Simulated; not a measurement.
**Scatterers in a linear Ni chain**

Which defect blocks the current most, and in which spin?

Main program and level: unnamed code; DFT PBE, plane waves, PAW; relaxation of a chain's period, in the first sound run; inputs show where later runs differ.

Most raw output is cut from this account.

## Step 1: Set-up

The cell holds 1 atom: 1 Ni. Cell: a = 7.500 Å, b = 7.500 Å, c = 2.306 Å, α = 90.0°, β = 90.0°, γ = 90.0°. Vacuum lies along a and b. The structure's axis is c.

As a file:

```cif
data_structure
_symmetry_space_group_name_H-M 'P 1'
_symmetry_Int_Tables_number 1
_cell_length_a 7.5000
_cell_length_b 7.5000
_cell_length_c 2.3064
_cell_angle_alpha 90.000
_cell_angle_beta 90.000
_cell_angle_gamma 90.000
_cell_volume 129.73
loop_
_atom_site_label
_atom_site_type_symbol
_atom_site_fract_x
_atom_site_fract_y
_atom_site_fract_z
_atom_site_occupancy
Ni1 Ni 0.50000 0.50000 0.00000 1
```

## Step 2: Relaxation of atoms and period

Band widths follow the bond lengths, so the chain is relaxed first. The atoms and the third cell vector are free; the box across stays fixed as vacuum. Moments are seeded so that a magnetic state can form if it lies lower. A Fermi-Dirac smearing is set since the result may be a metal. The pressure printed is a third of the stress's trace over the whole box, vacuum included; only the stress along the axis is relaxed.

File input.yaml:

```yaml
crystal:
  lattice:
    - [7.5, 0.0, 0.0]
    - [0.0, 7.5, 0.0]
    - [0.0, 0.0, 2.3064]
  atoms:
    - { symbol: Ni, position: [0.5, 0.5, 0.0], spin: 1.0 }
magnetization:
  spin_polarized: true
kpoints:
  mp_grid: { grid: [1, 1, 35] }
scf:
  occupations: { method: fermi_dirac, width: 0.05 }
hamiltonian:
  xc: pbe
relax:
  cell: { fix: [a, b, alpha, beta, gamma] }
  max_steps: 60
```

On the command line:

```console
> dft run input.yaml --threads 4 --pin off --max-ram 8192MiB --backend cpu --events-out ev --progress --plain --runs-dir out
```

The job ended after 2.6 s (4 threads of AMD EPYC 9R45, shared host; peak memory 0.48 GiB).

Relaxation path:

| step | energy less that of the first step (eV) | largest force component (eV/Å) | pressure (GPa) | volume (Å³) |
| --- | --- | --- | --- | --- |
| 1 | 0.0000 | 0.0000 | -0.78 | 129.73 |
| 2 | -0.0271 | 0.0000 | -0.60 | 127.39 |
| 3 | -0.0480 | 0.0000 | 0.16 | 120.98 |
| 4 | -0.0516 | 0.0000 | -0.07 | 122.62 |
| 5* | -0.0510 | 0.0000 | -0.07 | 122.62 |

Relaxation steps marked * repeat the geometry before them on a plane-wave basis chosen anew for their cell, so energy and pressure can jump there.

| cell as run | before | after | change |
| --- | --- | --- | --- |
| c (Å) | 2.306 | 2.180 | -5.5 % |

Final coordinates:

```xyz
1
Lattice="7.5000 0.0000 0.0000 0.0000 7.5000 0.0000 0.0000 0.0000 2.1798" Properties=species:S:1:pos:R:3
Ni    3.7500    3.7500    0.0000
```

This step gave:

| Quantity | Value |
| --- | --- |
| energy at zero smearing | -5836.9478 eV |
| total moment | 1.157 μB |
| absolute moment | 1.194 μB |
| cell length along the wire | 2.180 Å |

Site moment by atom:

| atom | site moment (μB) |
| --- | --- |
| Ni1 | 1.11 |

The cell's length comes to 2.180 Å with an absolute moment of 1.19 μB a cell.

## Step 3: Bands of the perfect wire

This step: DFT PBE, plane waves, PAW; channels and complex bands of a perfect chain.

At the relaxed period the Bloch states of the perfect chain are found at each energy: those that move forward count the open channels, and those that decay describe how a disturbance dies away inside the wire itself. An energy step of 0.035 eV is under the 0.039 eV that the program asks for its thermal average at 300 K.

input.yaml, the sections that differ from step 2:

```yaml
crystal:
  lattice:
    - [7.5, 0.0, 0.0]
    - [0.0, 7.5, 0.0]
    - [0.0, 0.0, 2.1798291934]
  atoms:
    - { symbol: Ni, position: [0.5, 0.5, 0.0], spin: 1.11 }
kpoints:
  mp_grid: { grid: [1, 1, 37] }
output:
  transmission:
    e_range: [-2, 2]
    de: 0.035
    kmesh: [1, 1]
    reduced_basis: true
    leads: [[0, 0]]
# magnetization, scf, hamiltonian: as in step 2
# relax: removed
```

Elapsed: 9.1 s, on 4 threads; peak memory 0.54 GiB; 30 s of CPU time.

Numbers from this step:

| Item | Value |
| --- | --- |
| energy at zero smearing | -5836.9489 eV |
| total moment | 1.139 μB |
| absolute moment | 1.182 μB |
| channels at the energy nearest the Fermi level, spin up | 1 |
| channels at the energy nearest the Fermi level, spin down | 5 |
| conductance of the lead as this run defines it | 3.000 G₀ |
| band gap | 0 eV |

Open channels of the lead against energy, zero at the Fermi level:

| energy (eV) | spin up | spin down |
| --- | --- | --- |
| -2.000 | 3 | 1 |
| -1.895 | 3 | 1 |
| -1.790 | 4 | 3 |
| -1.685 | 5 | 3 |
| -1.615 | 5 | 3 |
| -1.510 | 5 | 3 |
| -1.405 | 6 | 3 |
| -1.300 | 6 | 3 |
| -1.195 | 5 | 4 |
| -1.090 | 5 | 4 |
| -0.985 | 5 | 4 |
| -0.915 | 5 | 4 |
| -0.810 | 4 | 4 |
| -0.705 | 3 | 5 |
| -0.600 | 1 | 5 |
| -0.495 | 1 | 5 |
| -0.390 | 1 | 6 |
| -0.285 | 1 | 6 |
| -0.215 | 1 | 6 |
| -0.110 | 1 | 5 |
| -0.005 | 1 | 5 |
| 0.100 | 1 | 5 |
| 0.205 | 1 | 4 |
| 0.310 | 1 | 4 |
| 0.415 | 1 | 4 |
| 0.485 | 1 | 3 |
| 0.590 | 1 | 3 |
| 0.695 | 1 | 1 |
| 0.800 | 1 | 1 |
| 0.905 | 1 | 1 |
| 1.010 | 1 | 1 |
| 1.115 | 1 | 1 |
| 1.185 | 1 | 1 |
| 1.290 | 1 | 1 |
| 1.395 | 1 | 1 |
| 1.500 | 1 | 1 |
| 1.605 | 1 | 1 |
| 1.710 | 1 | 1 |
| 1.815 | 1 | 1 |
| 1.885 | 1 | 1 |

Spin up; the slowest values at each energy, most degenerate partners merged, listed up to 1.5 1/Å. Im kz of the slowest decaying states against energy, zero at the Fermi level:

| energy (eV) | decay 1 (Å⁻¹) | decay 2 (Å⁻¹) | decay 3 (Å⁻¹) | decay 4 (Å⁻¹) |
| --- | --- | --- | --- | --- |
| -2.000 | 0.255 | 0.561 | 0.822 | 1.32 |
| -1.790 | 0.138 | 0.682 | 1.30 | 1.31 |
| -1.615 | 0.514 | 1.29 | 1.29 | 1.45 |
| -1.405 | 1.27 | 1.27 | 1.43 | - |
| -1.195 | 0.291 | 1.25 | 1.25 | 1.40 |
| -0.985 | 0.604 | 1.22 | 1.23 | 1.38 |
| -0.810 | 0.287 | 0.749 | 1.20 | 1.22 |
| -0.600 | 0.135 | 0.241 | 0.593 | 0.876 |
| -0.390 | 0.240 | 0.361 | 0.759 | 0.974 |
| -0.215 | 0.292 | 0.434 | 0.861 | 1.04 |
| -0.005 | 0.334 | 0.507 | 0.958 | 1.11 |
| 0.205 | 0.363 | 0.567 | 1.04 | 1.08 |
| 0.415 | 0.381 | 0.619 | 1.05 | 1.10 |
| 0.590 | 0.390 | 0.658 | 1.03 | 1.11 |
| 0.800 | 0.394 | 0.700 | 1.00 | 1.10 |
| 1.010 | 0.391 | 0.737 | 0.971 | 1.09 |
| 1.185 | 0.384 | 0.766 | 0.946 | 1.08 |
| 1.395 | 0.368 | 0.798 | 0.914 | 1.06 |
| 1.605 | 0.346 | 0.827 | 0.882 | 1.05 |
| 1.815 | 0.315 | 0.848 | 0.854 | 1.04 |

Spin down; the slowest values at each energy, most degenerate partners merged, listed up to 1.5 1/Å. Table of Im kz of the slowest decaying states by energy, zero at the Fermi level:

| energy (eV) | decay 1 (Å⁻¹) | decay 2 (Å⁻¹) | decay 3 (Å⁻¹) | decay 4 (Å⁻¹) |
| --- | --- | --- | --- | --- |
| -2.000 | 0.233 | 0.579 | 1.05 | 1.13 |
| -1.790 | 0.497 | 0.981 | 1.08 | 1.28 |
| -1.615 | 0.415 | 0.914 | 1.02 | 1.27 |
| -1.405 | 0.280 | 0.817 | 0.949 | 1.25 |
| -1.195 | 0.690 | 0.860 | 1.23 | 1.25 |
| -0.985 | 0.507 | 0.750 | 1.21 | 1.23 |
| -0.810 | 0.205 | 0.629 | 1.19 | 1.21 |
| -0.600 | 0.408 | 1.17 | 1.19 | 1.35 |
| -0.390 | 1.15 | 1.16 | 1.32 | - |
| -0.215 | 1.13 | 1.14 | 1.30 | 1.49 |
| -0.005 | 0.461 | 1.11 | 1.12 | 1.28 |
| 0.205 | 0.249 | 0.664 | 1.09 | 1.10 |
| 0.415 | 0.554 | 0.798 | 1.06 | 1.08 |
| 0.590 | 0.226 | 0.694 | 0.885 | 1.04 |
| 0.800 | 0.162 | 0.347 | 0.817 | 0.971 |
| 1.010 | 0.221 | 0.433 | 0.913 | 0.979 |
| 1.185 | 0.249 | 0.490 | 0.953 | 0.979 |
| 1.395 | 0.267 | 0.548 | 0.922 | 1.00 |
| 1.605 | 0.271 | 0.598 | 0.890 | 0.989 |
| 1.815 | 0.264 | 0.642 | 0.856 | 0.977 |

By hand: the program gives 4.1317 × 10^14 S/m² over the cell's cross-section of 56.25 Å² = 5.625 × 10^-19 m², so one cell conducts 2.324 × 10^-4 S. Divided by G0 = 2e²/h = 7.748 × 10^-5 S this is 3.00 G0, a resistance of 4.30 kΩ.

At the computed energy nearest the Fermi level there are 1 spin-up and 5 spin-down channels, and the thermal average gives 3.00 G₀.

## Step 4: Relaxing the junction, 14 atoms, defect one Ni replaced by Al

This step: DFT PBE, plane waves, PAW; relaxation of a junction in a chain, ends held.

System of this step: linear Ni chain, one Ni replaced by Al. The cell holds 14 atoms: 13 Ni and 1 Al. Cell: a = 7.500 Å, b = 7.500 Å, c = 30.464 Å, α = 90.0°, β = 90.0°, γ = 90.0°. Regions: held atoms, 7 atoms (7 Ni); free atoms, 7 atoms (6 Ni and 1 Al). Vacuum lies along a and b. The structure's axis is c.

7 atoms at the defect are free to relax, while 7 stay where the perfect chain has them, so that the ends still repeat as a lead.

File input.yaml:

```yaml
crystal:
  lattice:
    - [7.5, 0.0, 0.0]
    - [0.0, 7.5, 0.0]
    - [0.0, 0.0, 30.463608708]
  atoms:
    - { symbol: Ni, position: [0.5, 0.5, 0.0], spin: 1.11 }
    - { symbol: Ni, position: [0.5, 0.5, 0.071555186], spin: 1.11 }
    - { symbol: Ni, position: [0.5, 0.5, 0.143110372], spin: 1.11 }
    - { symbol: Ni, position: [0.5, 0.5, 0.214665559], spin: 1.11 }
    - { symbol: Ni, position: [0.5, 0.5, 0.286220745], spin: 1.11 }
    - { symbol: Ni, position: [0.5, 0.5, 0.357775931], spin: 1.11 }
    - { symbol: Ni, position: [0.5, 0.5, 0.429331117], spin: 1.11 }
    - { symbol: Al, position: [0.5, 0.5, 0.5] }
    - { symbol: Ni, position: [0.5, 0.5, 0.570668883], spin: 1.11 }
    - { symbol: Ni, position: [0.5, 0.5, 0.642224069], spin: 1.11 }
    - { symbol: Ni, position: [0.5, 0.5, 0.713779255], spin: 1.11 }
    - { symbol: Ni, position: [0.5, 0.5, 0.785334441], spin: 1.11 }
    - { symbol: Ni, position: [0.5, 0.5, 0.856889628], spin: 1.11 }
    - { symbol: Ni, position: [0.5, 0.5, 0.928444814], spin: 1.11 }
magnetization:
  spin_polarized: true
kpoints:
  mp_grid: { grid: [1, 1, 2] }
scf:
  occupations: { method: fermi_dirac, width: 0.05 }
hamiltonian:
  xc: pbe
relax:
  constraints: [{ sites: [0, 1, 2, 3, 11, 12, 13] }]
  f_tol: 0.03
  max_steps: 40
```

Elapsed: 38 s, on 4 threads; peak memory 4 GiB; 2.4 min of CPU time.

Relaxation path:

| step | energy less that of the first step (eV) | largest force component (eV/Å) |
| --- | --- | --- |
| 1 | 0.0000 | 0.6286 |
| 2 | -0.0674 | 0.3278 |
| 3 | -0.0970 | 0.0375 |
| 4 | -0.0971 | 0.0013 |

Forces are held to the 16 operations that the run works with; a distortion that breaks them can't arise in this run.

The atoms that moved most (Å):

| atom | dx | dy | dz | length |
| --- | --- | --- | --- | --- |
| Ni6 | 0.000 | 0.000 | -0.095 | 0.095 |
| Ni10 | 0.000 | 0.000 | 0.095 | 0.095 |
| Ni7 | 0.000 | 0.000 | -0.085 | 0.085 |
| Ni9 | 0.000 | 0.000 | 0.085 | 0.085 |
| Ni5 | 0.000 | 0.000 | -0.047 | 0.047 |
| Ni11 | 0.000 | 0.000 | 0.047 | 0.047 |

This step gave:

```
energy at zero smearing : -76416.7145 eV
total moment            : 14.00 μB
absolute moment         : 14.68 μB
```

Site moment by atom:

| atom | site moment (μB) |
| --- | --- |
| Ni1 | 1.12 |
| Ni2 | 1.10 |
| Ni3 | 1.09 |
| Ni4 | 1.10 |
| Ni5 | 1.10 |
| Ni6 | 1.06 |
| Ni7 | 0.72 |
| Al8 | -0.02 |
| Ni9 | 0.72 |
| Ni10 | 1.06 |
| Ni11 | 1.10 |
| Ni12 | 1.10 |
| Ni13 | 1.09 |
| Ni14 | 1.10 |

The largest force component on a free atom ends at 0.001 eV/Å, under the limit of 0.03. Al ends nearest to Ni at 2.24 Å and Ni at 2.24 Å.

## Step 5: Transmission between the leads, 14 atoms, defect one Ni replaced by Al

This step: DFT PBE, plane waves, PAW; transmission of a junction in a chain.

The cell is now read as a scatterer between two semi-infinite leads, named by two sites one period apart. The scattering states in its self-consistent potential are matched to the leads' states at each energy. One point across is taken, as for a wire in vacuum.

File input.yaml:

```yaml
crystal:
  lattice:
    - [7.5, 0.0, 0.0]
    - [0.0, 7.5, 0.0]
    - [0.0, 0.0, 30.463608708]
  atoms:
    - { symbol: Ni, position: [0.5, 0.5, 0.0], spin: 1.11 }
    - { symbol: Ni, position: [0.5, 0.5, 0.071555186], spin: 1.11 }
    - { symbol: Ni, position: [0.5, 0.5, 0.143110372], spin: 1.11 }
    - { symbol: Ni, position: [0.5, 0.5, 0.214665559], spin: 1.11 }
    - { symbol: Ni, position: [0.5, 0.5, 0.2846723193], spin: 1.1 }
    - { symbol: Ni, position: [0.5, 0.5, 0.3546592417], spin: 1.06 }
    - { symbol: Ni, position: [0.5, 0.5, 0.4265301567], spin: 0.72 }
    - { symbol: Al, position: [0.5, 0.5, 0.5] }
    - { symbol: Ni, position: [0.5, 0.5, 0.5734698433], spin: 0.72 }
    - { symbol: Ni, position: [0.5, 0.5, 0.6453407583], spin: 1.06 }
    - { symbol: Ni, position: [0.5, 0.5, 0.7153276807], spin: 1.1 }
    - { symbol: Ni, position: [0.5, 0.5, 0.785334441], spin: 1.11 }
    - { symbol: Ni, position: [0.5, 0.5, 0.856889628], spin: 1.11 }
    - { symbol: Ni, position: [0.5, 0.5, 0.928444814], spin: 1.11 }
magnetization:
  spin_polarized: true
kpoints:
  mp_grid: { grid: [1, 1, 4] }
scf:
  occupations: { method: fermi_dirac, width: 0.05 }
hamiltonian:
  xc: pbe
output:
  transmission:
    e_range: [-2, 2]
    de: 0.035
    kmesh: [1, 1]
    reduced_basis: true
    leads: [[13, 0]]
  dos: { projected: true, e_range: [-4, 3] }
  write_potential: true
  write_density: true
  volumetric_format: npy
  elf: true
```

Elapsed: 78 s, on 4 threads; peak memory 5.5 GiB.

Numbers from this step:

```yaml
energy_at_zero_smearing: -76416.6964 eV
total_moment: 14.03 μB
transmission_at_the_energy_nearest_the_fermi_level_spin_up: 0.9349
transmission_at_the_energy_nearest_the_fermi_level_spin_down: 1.247
step_of_the_lead_s_hamiltonian: 16.2 meV
conductance_of_the_junction: 1.091 G₀
```

Transmission against energy, zero at the Fermi level:

| energy (eV) | spin up | spin down |
| --- | --- | --- |
| -2.000 | 0.993 | 0.988 |
| -1.895 | 1.04 | 0.994 |
| -1.790 | 1.06 | 0.999 |
| -1.685 | 1.11 | 1.01 |
| -1.615 | 1.13 | 1.03 |
| -1.510 | 1.16 | 1.09 |
| -1.405 | 1.16 | 1.15 |
| -1.300 | 1.18 | 1.20 |
| -1.195 | 1.26 | 1.22 |
| -1.090 | 1.59 | 1.30 |
| -0.985 | 2.16 | 1.34 |
| -0.915 | 1.95 | 1.38 |
| -0.810 | 0.996 | 1.44 |
| -0.705 | 0.857 | 1.53 |
| -0.600 | 0.983 | 1.59 |
| -0.565 | 0.994 | 1.59 |
| -0.495 | 1.000 | 1.57 |
| -0.390 | 0.993 | 1.49 |
| -0.285 | 0.979 | 1.40 |
| -0.215 | 0.968 | 1.35 |
| -0.110 | 0.951 | 1.29 |
| -0.005 | 0.935 | 1.25 |
| 0.100 | 0.919 | 1.23 |
| 0.205 | 0.905 | 1.21 |
| 0.310 | 0.891 | 1.21 |
| 0.415 | 0.878 | 1.21 |
| 0.485 | 0.870 | 1.17 |
| 0.590 | 0.859 | 0.970 |
| 0.695 | 0.848 | 0.884 |
| 0.800 | 0.836 | 0.864 |
| 0.905 | 0.825 | 0.846 |
| 1.010 | 0.813 | 0.829 |
| 1.115 | 0.801 | 0.814 |
| 1.185 | 0.793 | 0.805 |
| 1.290 | 0.781 | 0.792 |
| 1.395 | 0.767 | 0.780 |
| 1.500 | 0.754 | 0.768 |
| 1.605 | 0.740 | 0.756 |
| 1.710 | 0.726 | 0.744 |
| 1.815 | 0.712 | 0.731 |
| 1.885 | 0.702 | 0.722 |

The open channels of the lead by energy, zero at the Fermi level:

| energy (eV) | spin up | spin down |
| --- | --- | --- |
| -2.00 | 3 | 1 |
| -1.90 | 3 | 3 |
| -1.79 | 4 | 3 |
| -1.69 | 5 | 3 |
| -1.58 | 5 | 3 |
| -1.48 | 5 | 3 |
| -1.37 | 6 | 3 |
| -1.23 | 6 | 4 |
| -1.12 | 5 | 4 |
| -1.02 | 5 | 4 |
| -0.92 | 5 | 4 |
| -0.81 | 3 | 4 |
| -0.70 | 1 | 5 |
| -0.60 | 1 | 5 |
| -0.49 | 1 | 5 |
| -0.39 | 1 | 6 |
| -0.28 | 1 | 6 |
| -0.18 | 1 | 6 |
| -0.07 | 1 | 5 |
| -0.01 | 1 | 5 |
| 0.07 | 1 | 5 |
| 0.17 | 1 | 4 |
| 0.28 | 1 | 4 |
| 0.38 | 1 | 4 |
| 0.48 | 1 | 3 |
| 0.59 | 1 | 3 |
| 0.69 | 1 | 1 |
| 0.80 | 1 | 1 |
| 0.91 | 1 | 1 |
| 1.01 | 1 | 1 |
| 1.11 | 1 | 1 |
| 1.22 | 1 | 1 |
| 1.36 | 1 | 1 |
| 1.47 | 1 | 1 |
| 1.57 | 1 | 1 |
| 1.68 | 1 | 1 |
| 1.78 | 1 | 1 |
| 1.89 | 1 | 1 |
| 1.99 | 1 | 1 |

Projected DOS an atom over height of the atomic layer and energy from the Fermi level. Layers: Ni Ni Ni Ni Ni Ni Ni Al Ni Ni Ni Ni Ni Ni (hydrogen named only where alone); broadened by a Gaussian of 0.15 eV, since few k-points sample the long cell.

Ten even steps from '0' (0.08 states/eV) to '9' (6.33 states/eV), each cell a mean:
```
00000007000000
00000001000000
00000000000000
11111000001111
22222210122222
33333430343333
45544450544455
55554560654555
55565681865655
67767691967677
77767691967677
77776670766777
66655640465566
44545520255454
12222210122222
11110210120111
12111100011112
22123100013212
10112100012110
00000000000000
00000000000000
00001000001000
```
Columns: height of the atomic layer (Å) from 0 to 28.3; rows upwards: energy from the Fermi level (eV) from -3.98 to 1.47.

Spin density in the ca plane at fractional y = 0.500, with atoms of Ni and Al within 0.2 Å of it.

Ten even steps from '0' (0.0 e/Å³) to '9' (3.5 e/Å³), each cell a mean:
```
00000000000000000000000000000000000000000000
00000000000000000000000000000000000000000000
00000000000000000000000000000000000000000000
00000000000000000000000000000000000000000000
00000000000000000000000000000000000000000000
00000000000000000000000000000000000000000000
00000000000000000000000000000000000000000000
00000000000000000000000000000000000000000000
01100001100001000001000000000001000001000011
28610039500049300026100000000016200039400049
14300024200024100013000000000003100014200024
00000000000000000000000000000000000000000000
00000000000000000000000000000000000000000000
00000000000000000000000000000000000000000000
00000000000000000000000000000000000000000000
00000000000000000000000000000000000000000000
00000000000000000000000000000000000000000000
00000000000000000000000000000000000000000000
00000000000000000000000000000000000000000000
00000000000000000000000000000000000000000000
```
Columns run along c (16.0 Å, from fractional 0.20 to 0.73 of the cell), rows up along a (7.5 Å). Atoms in or near the plane, at fractional coordinates: Ni at (0.21, 0.50), Ni at (0.28, 0.50), Ni at (0.35, 0.50), Ni at (0.43, 0.50), Al at (0.50, 0.50), Ni at (0.57, 0.50), Ni at (0.65, 0.50), Ni at (0.72, 0.50).

ELF in the ca plane at fractional y = 0.500, with atoms of Ni and Al within 0.2 Å of it. It is the smooth field of the valence electrons, not physical close to the nuclei.

Ten even steps from '0' (0.00) to '9' (0.81), each cell a mean:
```
00000000000000000000000000000000000000000000
00000000000000000000000000000000000000000000
00000000000000000000000000000000000000000000
11111111111111111011111110111111101111111111
22222222222222221111223322233221111222222222
22223222223322222222245655565432222222233222
22233322223322233222347887887432223322233322
22223223223222223223237986897423223222223223
34422234422245322245336943497335422235422235
47632258632358522358535718276358632258532358
46532246532246422256436825286346522246532246
23323223323233322233337974697333322233323233
22223322223322223222247987897422223322233222
22233322233322233222346776776432223322233322
22222222222222222222234444444322222222222222
11111111111111111111112211122111111111111111
00000000000000000000000000000000000000000000
00000000000000000000000000000000000000000000
00000000000000000000000000000000000000000000
00000000000000000000000000000000000000000000
```
Columns run along c (16.0 Å, from fractional 0.20 to 0.73 of the cell), rows up along a (7.5 Å). Atoms in or near the plane, at fractional coordinates: Ni at (0.21, 0.50), Ni at (0.28, 0.50), Ni at (0.35, 0.50), Ni at (0.43, 0.50), Al at (0.50, 0.50), Ni at (0.57, 0.50), Ni at (0.65, 0.50), Ni at (0.72, 0.50).

ELF of down spins in the ca plane at fractional y = 0.500, with atoms of Ni and Al within 0.2 Å of it. It is the smooth field of the valence electrons, not physical close to the nuclei.

Values, 11 rows by 16 columns, each cell a mean:
```
0.01 0.01 0.01 0.01 0.01 0.02 0.02 0.01 0.00 0.00 0.01 0.02 0.02 0.02 0.01 0.01
0.06 0.06 0.06 0.06 0.06 0.06 0.06 0.05 0.05 0.04 0.05 0.06 0.06 0.07 0.06 0.06
0.17 0.19 0.17 0.19 0.18 0.18 0.16 0.18 0.29 0.28 0.26 0.15 0.18 0.17 0.20 0.17
0.21 0.29 0.22 0.27 0.24 0.24 0.23 0.28 0.65 0.65 0.51 0.21 0.26 0.20 0.30 0.22
0.32 0.26 0.31 0.26 0.31 0.27 0.27 0.32 0.64 0.46 0.50 0.34 0.23 0.33 0.27 0.30
0.51 0.28 0.47 0.31 0.43 0.34 0.35 0.41 0.46 0.37 0.44 0.51 0.24 0.50 0.28 0.47
0.26 0.27 0.25 0.26 0.26 0.24 0.25 0.29 0.70 0.58 0.52 0.28 0.24 0.26 0.28 0.25
0.21 0.28 0.22 0.27 0.24 0.24 0.22 0.27 0.56 0.56 0.46 0.21 0.25 0.21 0.29 0.22
0.14 0.15 0.14 0.15 0.15 0.14 0.12 0.14 0.19 0.18 0.18 0.12 0.14 0.14 0.15 0.14
0.04 0.04 0.04 0.04 0.04 0.04 0.04 0.04 0.02 0.02 0.03 0.04 0.04 0.05 0.04 0.04
0.01 0.01 0.01 0.01 0.01 0.01 0.01 0.01 0.00 0.00 0.00 0.01 0.01 0.01 0.01 0.01
```
Columns run along c (16.0 Å, from fractional 0.20 to 0.73 of the cell), rows up along a (7.5 Å). Atoms in or near the plane, at fractional coordinates: Ni at (0.21, 0.50), Ni at (0.28, 0.50), Ni at (0.35, 0.50), Ni at (0.43, 0.50), Al at (0.50, 0.50), Ni at (0.57, 0.50), Ni at (0.65, 0.50), Ni at (0.72, 0.50).

By hand: the program gives 1.5030 × 10^14 S/m² over the cell's cross-section of 56.25 Å² = 5.625 × 10^-19 m², so one cell conducts 8.454 × 10^-5 S. Divided by G0 = 2e²/h = 7.748 × 10^-5 S this is 1.09 G0, a resistance of 11.8 kΩ.

The conductance is 1.09 G₀, with 1 spin-up and 5 spin-down channels open in the lead. The lead's Hamiltonian steps by 16.2 meV, which the program lets pass, though it counts in the error estimate.

[end of part 1 of 3]

[Logs are printed without paths, hosts, clocks, repeated set-up lines and the standing remarks that a program may print on its own settings, such as how far it seeks lower states.]

[Hosts, paths, dates, database ids (printed as entryN), source tags and the programs' standing remarks are cut or masked in the printed files.]
